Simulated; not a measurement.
**SrCl2 (fluorite (111) film, 3 layers): the gap up the ladder of methods**

Aim: the gap of SrCl2 (fluorite (111) film, 3 layers) at several levels of theory on one structure, with the time that each takes.

Program: an electronic-structure code. Level of theory: density functionals, hybrids and G0W0, plane waves, PAW. Results are calculated unless marked as measured.

### 1. The structure

The cell holds 9 atoms: 6 Cl and 3 Sr. Its edges and angles: a = 4.933 Å, b = 4.933 Å, c = 42.200 Å, α = 90.0°, β = 90.0°, γ = 120.0°. It derives from SrCl2. Vacuum lies along c.

The structure was relaxed with LDA (ions only). The runs that relaxed it are not among those shown. The default PAW set here is soft_2. Its files were made with PBE. The Coulomb interaction is cut off across the vacuum.

### 2. LDA on the 6×6×1 mesh

Levels along a band path and on the mesh show where this functional puts the band edges.

This step: DFT, LDA, plane waves, PAW.

input.yaml reads:

```yaml
crystal:
  lattice:
    - [4.9332718803, 0.0, 0.0]
    - [-2.4666359402, 4.2723387721, 0.0]
    - [0.0, 0.0, 42.2]
  atoms:
    - { symbol: Cl, position: [0.6666666667, 0.3333333333, 0.5685053322] }
    - { symbol: Sr, position: [0.0, 0.0, 0.5896066622] }
    - { symbol: Cl, position: [0.3333333333, 0.6666666667, 0.612664676] }
    - { symbol: Cl, position: [0.3333333333, 0.6666666667, 0.4785028451] }
    - { symbol: Sr, position: [0.6666666667, 0.3333333333, 0.5] }
    - { symbol: Cl, position: [0.0, 0.0, 0.5214971549] }
    - { symbol: Cl, position: [0.0, 0.0, 0.387335324] }
    - { symbol: Sr, position: [0.3333333333, 0.6666666667, 0.4103933378] }
    - { symbol: Cl, position: [0.6666666667, 0.3333333333, 0.4314946678] }
  periodic: [true, true, false]
kpoints:
  mp_grid: { grid: [6, 6, 1] }
  band_path:
    path:
      - [0, 0, 0]
      - [0.5, 0, 0]
      - [0.3333333333333, 0.3333333333333, 0]
      - [0, 0, 0]
    npoints: 10
hamiltonian:
  xc: lda
scf:
  occupations: { method: fermi_dirac, width: 0.02 }
  n_extra_bands: 7
output:
  eigenvalues: true
  forces: true
  stress: true
  write_density: true
  write_potential: true
  elf: true
  volumetric_format: npy
```

The run is started by

```
$ dft run input.yaml --threads 4 --pin off --max-ram 17510MiB --backend cpu --events-out ev --progress --plain --runs-dir out
```

Numbers of over 12 decimals in the logs are rounded to 6 here.

Output:

```text
scf.n_extra_bands = 7 over 36 filled bands (N_el = 72.0): the run solves 43 bands
Engine: dft, aarch64-unknown-linux-gnu
Pseudopotentials: kind: paw
Pseudopotential: Cl, paw, valence charge 7, recommended cutoff 420 eV (normal), Cl.paw
Pseudopotential: Sr, paw, valence charge 10, recommended cutoff 420 eV (normal), Sr.paw
Functional definition: SPW92
  exchange = slater_x
  correlation = pw_c
Crystal: 9 atoms, lattice volume = 889.433 Å³
Basis set: ecut = 420 eV, 17391 PW (Γ)
Bands: 43, of which v1, the nominal top of the filled ones, is band 36 counted from 1 (35 counted from 0)
Symmetry: 12 space group operations
Space group: P-3m1 (ITA 164), of the structure as read, at distance tolerance 9.6e-5 Å
k-points: 7 of 36
Non-local potential: Cl, projectors of the file, l = 0: 2, l = 1: 2, l = 2: 2
Non-local potential: Sr, projectors of the file, l = 0: 3, l = 1: 2, l = 2: 2
PAW form: soft (Blöchl's): semilocal exchange-correlation on the pseudo side does not see the compensation charge
PAW frozen core: Cl, regenerated for the run's functional, and the local potential with it (the file was generated under x = pbe(κ = 0.804, μ = 0.219515), c = pbe(β = 0.066725))
PAW frozen core: Sr, regenerated for the run's functional, and the local potential with it (the file was generated under x = pbe(κ = 0.804, μ = 0.219515), c = pbe(β = 0.066725))
PAW one-centre angular grid: Cl, 110 points (default); XC on 64 Gauss nodes
PAW one-centre angular grid: Sr, 110 points (default); XC on 64 Gauss nodes
Initial density: superposition of atomic densities (neutral atoms: chi_scale 0, normalization atom), corrected by the library's trained network
Initial wavefunctions: pseudopotential atomic-orbital guess
Functional: x = slater, c = lda
SCF iter   1: F=—  HF=-16619.403007 eV  |F-HF|=—  |Δ(HF+E_count)|=         —  Δρ=3.28e-3  dr2=9.81e-2  ethr=1.77e-3  ⟨swp⟩=23.1  Hψ=2831  notcnv=0
preconditioner: auto → Resta (q_TF=auto, 1.794 Å⁻¹)  ε∞=1.6  [insulator: Δε(μ)=4.917 eV  Ē_g=13.145 eV  σ=0.020 eV  W_gap=1.00  n_scr=102 (ndim 8)  ℏωp=10.1 eV  f_vac=0.707  D(μ)=0.00/eV (n_scr^D=0)  ε∞_Penn≈1.6  vacuum switching on, ρ_ref=1.3e-2 e/Å³]
SCF iter   2: F=—  HF=-16619.378056 eV  |F-HF|=—  |Δ(HF+E_count)|=   2.50e-2  Δρ=1.48e-3  dr2=1.00e-2  ethr=1.36e-4  ⟨swp⟩=4.1  Hψ=710  notcnv=0  defer=11
SCF iter   3: F=—  HF=-16619.375991 eV  |F-HF|=—  |Δ(HF+E_count)|=   2.06e-3  Δρ=4.64e-4  dr2=1.34e-3  ethr=1.39e-5  ⟨swp⟩=2.3  Hψ=511  notcnv=0  defer=11
SCF iter   4: F=—  HF=-16619.375869 eV  |F-HF|=—  |Δ(HF+E_count)|=   1.22e-4  Δρ=4.84e-5  dr2=1.92e-5  ethr=1.86e-6  ⟨swp⟩=2.7  Hψ=639  notcnv=0  defer=11
SCF iter   5: F=—  HF=-16619.375897 eV  |F-HF|=—  |Δ(HF+E_count)|=   2.82e-5  Δρ=1.55e-5  dr2=3.33e-6  ethr=2.67e-8  ⟨swp⟩=2.9  Hψ=632  notcnv=0  defer=11
SCF iter   6: F=—  HF=-16619.375897 eV  |F-HF|=—  |Δ(HF+E_count)|=   2.57e-7  Δρ=5.29e-6  dr2=4.06e-7  ethr=4.62e-9  ⟨swp⟩=3.0  Hψ=624  notcnv=0  defer=11
SCF iter   7: F=-16619.375897 eV  HF=-16619.375897 eV  |F-HF|=1.84e-9  |Δ(HF+E_count)|=   5.22e-8  Δρ=1.40e-6  dr2=1.87e-8  ethr=1.39e-10  ⟨swp⟩=27.6  Hψ=3743  notcnv=0
SCF 1 converged in 7 iterations: F = -16619.375897 eV  dr2 = 1.87e-8
[...]
NSCF: frozen V_eff on 31 k-points
WARN: The output density's exchange-correlation potential varies sharply where the density is thin. Do not read a vacuum level from v_tot or v_xc, or from such a field of the output density. On a cell that repeats whose density bears no net charge and no dipole along the vacuum's axis use v_es (v_loc + v_h of the components); under efield.dipole_correction with no amplitude use v_es + v_field, which holds any externa [...]
SCF converged after 7 iterations
Free energy (F): -16619.375897 eV
Harris-Foulkes:  -16619.375897 eV  (|F-HF|=1.84e-9)
Internal energy: -16619.375897 eV  (E = F + TS)
E sigma→0 (E₀):  -16619.375897 eV
Fermi energy:    -4.665391 eV
--- Per-component energies (eV) ---
  E_band       = -1174.314362
  E_kinetic    = 1703.317841
  E_local      = -155537.128140  (includes V_loc(G=0)·N_el)
  E_nonlocal   = 799.098146
  E_hartree    = 76598.022912
  E_xc         = -1151.574127
  E_vxc        = -1215.947263  (∫ρ·V_xc dr)
  E_paw        = -11542.957666  (= ΣΔE_a)
  E_vpaw       = -119.687076  (= ΣTr[D̂ρ^β])
  E_aug_tail   = 0.000591  (compensation charges beyond the density's cutoff)
  E_ewald      = 72509.819188
  E_core_change = 2.025357  (= ΣΔE_core)
  E_smearing   = -0.000000  (= −TS)
  E_closure    = 0.000000  (closes the sum)
  Σ components = -16619.375897   (vs F -16619.375897, Δ=0.00e0)
--- Forces (eV/Å), atoms counted from 1 ---
  atom   1  Cl    -0.00000000     0.00000000    -0.00324434
  atom   2  Sr    -0.00000000     0.00000000    -0.00005636
  atom   3  Cl     0.00000000     0.00000000    -0.00059519
  atom   4  Cl    -0.00000000     0.00000000    -0.00267461
  atom   5  Sr    -0.00000000     0.00000000     0.00000000
  atom   6  Cl     0.00000000     0.00000000     0.00267461
  atom   7  Cl    -0.00000000    -0.00000000     0.00059519
  atom   8  Sr     0.00000000    -0.00000000     0.00005636
  atom   9  Cl     0.00000000     0.00000000     0.00324434
  max |Σ_I F_I| component: 3.47e-18 eV/Å
--- 2D stress c σ (N/m, compression-positive) ---
       -3.473456       0.000000       0.000000
        0.000000      -3.473456       0.000000
        0.000000       0.000000       0.000000
  P = ½ c Tr σ = -3.4735 N/m
--- Band table (eV; the first three rows and the last of 7) ---
  k-point 0: bands = [... 32 lower, -7.5781, -7.5781, -7.4653, -7.4653, -2.1699, -1.7673 (-1.7673°), -1.2371 (-1.2371°), -1.2371 (-1.2371°), ... 3 higher]
  k-point 1: bands = [... 32 lower, -7.5621, -7.4902, -7.4814, -7.4559, -1.7365 (-1.7365°), -1.5494 (-1.5494°), -1.0862 (-1.0862°), -1.0771 (-1.0771°), ... 3 higher]
  k-point 2: bands = [... 32 lower, -7.5490, -7.5364, -7.3818, -7.2819, -1.6117, -1.1602, -1.0208 (-1.0208°), -0.9072 (-0.9072°), ... 3 higher]
  k-point 6: bands = [... 32 lower, -7.4950, -7.4050, -7.3115, -7.3115, -1.3534, -1.3534, -0.8307, -0.6714, ... 3 higher]
  ° read free of the cell's end (the report's vacuum.weakly_bound_levels)
```

Run time: 20 s. Hardware: 4 threads of Arm Neoverse V1, shared host; peak memory 1.4 GiB; 78 s of CPU time.

In the SCF lines HF is the Harris–Foulkes energy and dr2 the Hartree energy of the density residual, in eV; the loop may stop once dr2 is under the threshold and the program's other checks hold. Hψ counts applications of the Hamiltonian.

This step gave:

```yaml
filled_bands: 36
gap: 5.018 eV
valence_top_at: M
conduction_bottom_at: Γ
least_direct_gap: 5.295 eV
cell_height: 42.2 Å
thickness_between_outer_atoms: 9.509 Å
ionisation_potential_top_face: 7.188 eV
electron_affinity_top_face: 2.170 eV
```

Over mesh and path the gap is 5.018 eV, from k = (0.500, 0.000, 0.000) to k = Γ. The least direct gap found is 5.295 eV, at k = Γ. The program's warnings for this run: xc potential rough in thin density.

### 3. LDA+SOC on the 6×6×1 mesh

This run has two-component orbitals with spin-orbit coupling.

This step: DFT, LDA with spin-orbit coupling, plane waves, PAW.

input.yaml, the sections that differ from step 2:

```yaml
kpoints:
  mp_grid: { grid: [6, 6, 1] }
  band_path:
    path: [[0.0, 0.0, 0.0], [0.5, 0.0, 0.0], [0.3333333333, 0.3333333333, 0.0]]
    npoints: 1
scf:
  occupations: { method: fixed }
  n_extra_bands: 14
magnetization:
  noncollinear: true
  spin_orbit: true
output:
  eigenvalues: true
  forces: true
  stress: true
# crystal, hamiltonian: as in step 2
```

Output:

```text
[...]
non-collinear run that drives no moment, with spin-orbit: no starting moment large enough to seed its density (crystal.atoms[].spin), no starting occupations that ask for one, no magnetisation constraint and no magnetic field, so the semilocal B_xc is pinned to zero
Crystal: 9 atoms, lattice volume = 889.433 Å³
Basis set: ecut = 420 eV, 17391 PW (Γ)
Bands: 86, of which v1, the nominal top of the filled ones, is band 72 counted from 1 (71 counted from 0)
Symmetry: 12 space group operations + 12 with time reversal
[...]
k-points: 7 of 36
Projection manifold: j_resolved (fully-relativistic pseudo-atomic orbitals)
[...]
atom   8  Sr     0.00000000    -0.00000000     0.00016862
  atom   9  Cl     0.00000000    -0.00000000     0.00315868
  max |Σ_I F_I| component: 8.67e-18 eV/Å
--- 2D stress c σ (N/m, compression-positive) ---
       -3.474192      -0.000000      -0.000000
       -0.000000      -3.474192       0.000000
        0.000000       0.000000       0.000000
  P = ½ c Tr σ = -3.4742 N/m
--- Band table (eV; the first three rows and the last of 7) ---
  k-point 0: bands = [... 68 lower, -7.4843, -7.4843, -7.4146, -7.4146, -2.1693, -2.1693, -1.7670 (-1.7670°), -1.7670 (-1.7670°), ... 10 higher]
  k-point 1: bands = [... 68 lower, -7.4482, -7.4482, -7.4415, -7.4415, -1.7363 (-1.7363°), -1.7363 (-1.7363°), -1.5490 (-1.5490°), -1.5490 (-1.5490°), ... 10 higher]
  k-point 2: bands = [... 68 lower, -7.3767, -7.3767, -7.2791, -7.2791, -1.6109, -1.6109, -1.1603, -1.1603, ... 10 higher]
  k-point 6: bands = [... 68 lower, -7.3178, -7.3178, -7.2982, -7.2982, -1.3540, -1.3540, -1.3517, -1.3517, ... 10 higher]
  ° read free of the cell's end (the report's vacuum.weakly_bound_levels)
[key lines of the parts left out:]
SCF converged after 8 iterations
Magnetization: |M| = 0.0000 μB,  M = (+0.0000, +0.0000, +0.0000) μB
Free energy (F): -16621.195806 eV
Fermi energy:    -7.186372 eV
```

Elapsed: 87 s, on 4 threads; peak memory 3.9 GiB; 5.7 min of CPU time.

This step gave:

| Property | Result |
| --- | --- |
| gap | 5.017 eV |
| valence top at | M |
| conduction bottom at | Γ |
| least direct gap | 5.245 eV |
| cell height | 42.2 Å |
| thickness between outer atoms | 9.509 Å |
| ionisation potential (top face) | 7.186 eV |
| electron affinity (top face) | 2.169 eV |

Over mesh and listed points the gap is 5.017 eV, from k = (0.500, 0.000, 0.000) to k = Γ. The least direct gap found is 5.245 eV, at k = Γ. LDA+SOC against LDA: 5.017 − 5.018 = −0.001 eV, with the same mesh, set of files (read in its fully relativistic form for the spin-orbit run) and cutoff, and both edges at the same k points. The spin-orbit run sees mesh and listed points alone, so its gap is an upper bound: the coupling can move an edge off these points, and the change over the zone, its sign included where it is small, is not known.

### 4. HSE06 on the 3×3×1 mesh

HSE06 mixes in a quarter of exact exchange at short range.

This step: DFT, HSE06, plane waves, PAW.

Changes to input.yaml since step 3:

```diff
@@ -17,3 +17,3 @@
 kpoints:
-  mp_grid: { grid: [6, 6, 1] }
+  mp_grid: { grid: [3, 3, 1] }
   band_path:
@@ -22,12 +22,7 @@
 hamiltonian:
-  xc: lda
+  xc: hse06
 scf:
   occupations: { method: fixed }
-  n_extra_bands: 14
-magnetization:
-  noncollinear: true
-  spin_orbit: true
+  n_extra_bands: 7
 output:
   eigenvalues: true
-  forces: true
-  stress: true
```

Output:

```text
[...]
davidson cushion auto → on  (no smearing: the cushion is to keep the highest requested band from converging to the state above it; pin scf.eigensolver.cushion to override)
Crystal: 9 atoms, lattice volume = 889.433 Å³
Basis set: ecut = 420 eV, 17391 PW (Γ)
Bands: 43, of which v1, the nominal top of the filled ones, is band 36 counted from 1 (35 counted from 0)
[... 1 set-up line left out ...]
[...]
k-points: 3 of 9
[...]
Internal energy: -17144.162247 eV  (E = F + TS)
E sigma→0 (E₀):  -17144.162247 eV
Fermi energy:    -7.986972 eV
[...]
--- Band table (eV) ---
  k-point 0: bands = [... 32 lower, -8.2909, -8.2909, -8.1763, -8.1763, -1.3540, -1.1220, -0.2288, -0.2288, ... 3 higher]
  k-point 1: bands = [... 32 lower, -8.2502, -8.2399, -8.0959, -7.9870, -0.6396, -0.3394, -0.2752, -0.1291, ... 3 higher]
  k-point 2: bands = [... 32 lower, -8.1954, -8.1015, -8.0145, -8.0145, -0.3768, -0.3768, 0.1262, 0.2721, ... 3 higher]
  the weakly bound empty levels are not read free of the cell's end (exact_exchange)
[key lines of the parts left out:]
Free energy (F): -17144.162247 eV
```

Elapsed: 3.6 min, on 4 threads; peak memory 8.3 GiB; 14 min of CPU time.

Numbers from this step:

```
gap                             : 6.533 eV
valence top at                  : M
conduction bottom at            : Γ
least direct gap                : 6.822 eV
ionisation potential (top face) : 7.887 eV
electron affinity (top face)    : 1.354 eV
exact-exchange fraction         : 0.25
```

Over mesh and listed points the gap is 6.533 eV, from k = (0.500, 0.000, 0.000) to k = Γ. The least direct gap found is 6.822 eV, at k = Γ. On the 3×3×1 mesh alone the same run gives 6.633 eV, so that mesh misses an edge of HSE06: 6.633 − 6.533 = +0.100 eV. HSE06 against LDA: 6.533 − 5.018 = +1.515 eV. The runs also differ in mesh (6×6×1 and 3×3×1), so how much of this comes from the functional alone is not known.

### 5. G0W0@LDA, 3×3×1 mesh, 1058 empty bands, screening to 65 eV

G0W0 replaces the xc potential by a self-energy built once from the orbitals of the start. Levels are corrected in the window of bands that the input names, at points of the mesh.

This step: G0W0 on LDA, plane waves, PAW.

Changes to input.yaml since step 4:

```diff
@@ -18,11 +18,12 @@
   mp_grid: { grid: [3, 3, 1] }
-  band_path:
-    path: [[0.0, 0.0, 0.0], [0.5, 0.0, 0.0], [0.3333333333, 0.3333333333, 0.0]]
-    npoints: 1
 hamiltonian:
-  xc: hse06
+  xc: lda
 scf:
   occupations: { method: fixed }
-  n_extra_bands: 7
-output:
-  eigenvalues: true
+  convergence: { dr2_threshold: 1.0e-10 }
+gw:
+  n_empty_bands: 1058
+  ecut_chi: 65.0
+  qp_bands: [v3, c3]
+  qp_kpoints: band_edges
+  screening: { model: contour_deformation }
```

Output:

```text
[...]
Crystal: 9 atoms, lattice volume = 889.433 Å³
Basis set: ecut = 420 eV, 17391 PW (Γ)
Bands: 45, of which v1, the nominal top of the filled ones, is band 36 counted from 1 (35 counted from 0)
[... 1 set-up line left out ...]
[...]
k-points: 3 of 9
[...]
1    35     -7.3806   -20.3956     2.6108   -16.1802  0.7983    -9.0202    -8.9852  root
[...]
2    36     -7.3103   -20.6464     2.5910   -16.5220  0.7994    -8.8738    -8.8436  root
     2    37     -1.3523    -5.4981    -3.4108   -10.5146  0.8475     0.2786     0.2535  root
     2    38     -1.3523    -5.4981    -3.4108   -10.5146  0.8475     0.2786     0.2535  root
     2    39     -0.8298    -5.2903    -3.4182   -10.4600  0.8481     0.9554     0.9217  root
[key lines of the parts left out:]
SCF converged after 9 iterations
Free energy (F): -16619.374333 eV
Fermi energy:    -7.280629 eV
```

It took 8.7 min on 4 threads; peak memory 10 GiB.

This step gave:

- bands summed: 1094
- plane waves in the screening matrix: 1081
- G0W0 gap over the corrected points: 7.845 eV
- k of the valence top: 0, 0.3333, 0
- k of the conduction bottom: 0, 0, 0
- starting gap on the mesh: 5.112 eV
- Z at the valence top: 0.8004
- Z at the conduction bottom: 0.8692
- least direct G0W0 gap over the corrected points: 8.009 eV

Over all 3 irreducible mesh points the G0W0 gap is 7.845 eV, from k = (0.000, 0.333, 0.000) to k = Γ. The LDA gap of this run on the mesh is 5.112 eV. The two states that bound the G0W0 gap lie that far apart at the start, so the correction of the gap is 7.845 − 5.112 = +2.733 eV.

### 6. The ladder

Each gap is the least one over the points named; times are wall times on shared hosts, not benchmarks. A G0W0 time includes the run's own self-consistent start. Runs with listed points see these and the mesh alone, so an edge that moves elsewhere is missed. Rows marked * are further runs, not shown as steps, whose inputs differ from the G0W0 step on the same start in the columns given; solver thresholds can differ too.

```tsv
level	mesh	files, cutoff	bands summed, screening	points	gap (eV)	valence top	conduction bottom	least direct gap (eV)	time
LDA	6×6×1	soft_2 PAW, 420 eV	-	mesh and path	5.018	(0.500, 0.000, 0.000)	Γ	5.295	20 s
LDA+SOC	6×6×1	soft_2 PAW, 420 eV	-	mesh and listed points	5.017	(0.500, 0.000, 0.000)	Γ	5.245	87 s
HSE06	3×3×1	soft_2 PAW, 420 eV	-	mesh and listed points	6.533	(0.500, 0.000, 0.000)	Γ	6.822	3.6 min
G0W0@LDA*	3×3×1	soft_2 PAW, 420 eV	472, 36 eV	all 3 irreducible mesh points	7.696	(0.000, 0.333, 0.000)	Γ	7.853	1.7 min
G0W0@LDA	3×3×1	soft_2 PAW, 420 eV	1094, 65 eV	all 3 irreducible mesh points	7.845	(0.000, 0.333, 0.000)	Γ	8.009	8.7 min
```

### 7. Outcome

| Quantity | Value |
| --- | --- |
| LDA, over mesh and path | 5.018 eV |
| LDA+SOC, over mesh and listed points | 5.017 eV |
| HSE06, over mesh and listed points | 6.533 eV |
| G0W0@LDA (1094 bands, 3×3×1), over all 3 irreducible mesh points | 7.845 eV |
| known limits | finite bands, screening cutoff and k mesh; no spin-orbit coupling in G0W0; screening cutoff under 40 eV in some runs |

The rows run from 5.017 eV (LDA+SOC) to 7.845 eV (G0W0@LDA (1094 bands, 3×3×1)). They differ in mesh, bands and screening cutoff of G0W0 and the points over which the gap was sought as well as in level, so only pairs that share these are like for like. LDA+SOC against LDA: 5.017 − 5.018 = −0.001 eV, with the same mesh, set of files (read in its fully relativistic form for the spin-orbit run) and cutoff, and both edges at the same k points. The spin-orbit run sees mesh and listed points alone, so its gap is an upper bound: the coupling can move an edge off these points, and the change over the zone, its sign included where it is small, is not known. G0W0@LDA (1094 bands, 3×3×1) moves the gap of its own start on the mesh by 7.845 − 5.112 = +2.733 eV, between the same two levels. Over mesh and path, LDA puts the valence top at k = (0.500, 0.000, 0.000), where no G0W0 correction was computed. The G0W0 gap over the whole zone is therefore not known from this run; at its settings it can only be equal to or under the 7.845 eV found, and no correction is carried over from another point. For the start itself the gap is 5.018 eV over mesh and path and 5.112 eV on the mesh of the G0W0 run, in runs that differ in mesh (6×6×1 and 3×3×1). What spin-orbit coupling does to the G0W0 levels was not computed, so no sum with the G0W0 gap is formed. For G0W0@LDA: from 472 bands and 36 eV to 1094 bands and 65 eV the gap moves by 7.845 − 7.696 = +0.149 eV; bands and screening cutoff rise together, so their parts are not told apart. Two runs can't test a law of convergence, so the limit is not known. The G0W0 runs are scalar-relativistic. No pair of G0W0 runs that differ in the mesh alone is shown (3×3×1 is a supercell whose nearest images lie 15 Å apart), so the error from the mesh is not known here. G0W0 is shown with one set of atomic data (soft_2 PAW), so the error from the files is not known here. A screening cutoff under 40 eV is crude: G0W0@LDA with 472 bands at 36 eV.

[Paths, hosts, dates, memory and timing lines, banners, echoed tables and standing remarks are left out of the program output.]

[Logs are printed without paths, hosts, clocks, repeated set-up lines and the standing remarks that a program may print on its own settings, such as how far it seeks lower states.]

[Runs of the session that timed out or met a known fault of the program may be left out.]

[Cells called generated may have been cut or substituted from an entry of the Crystallography Open Database or the Materials Project.]

[Hosts, paths, dates, database ids (printed as entryN), source tags and the programs' standing remarks are cut or masked in the printed files.]
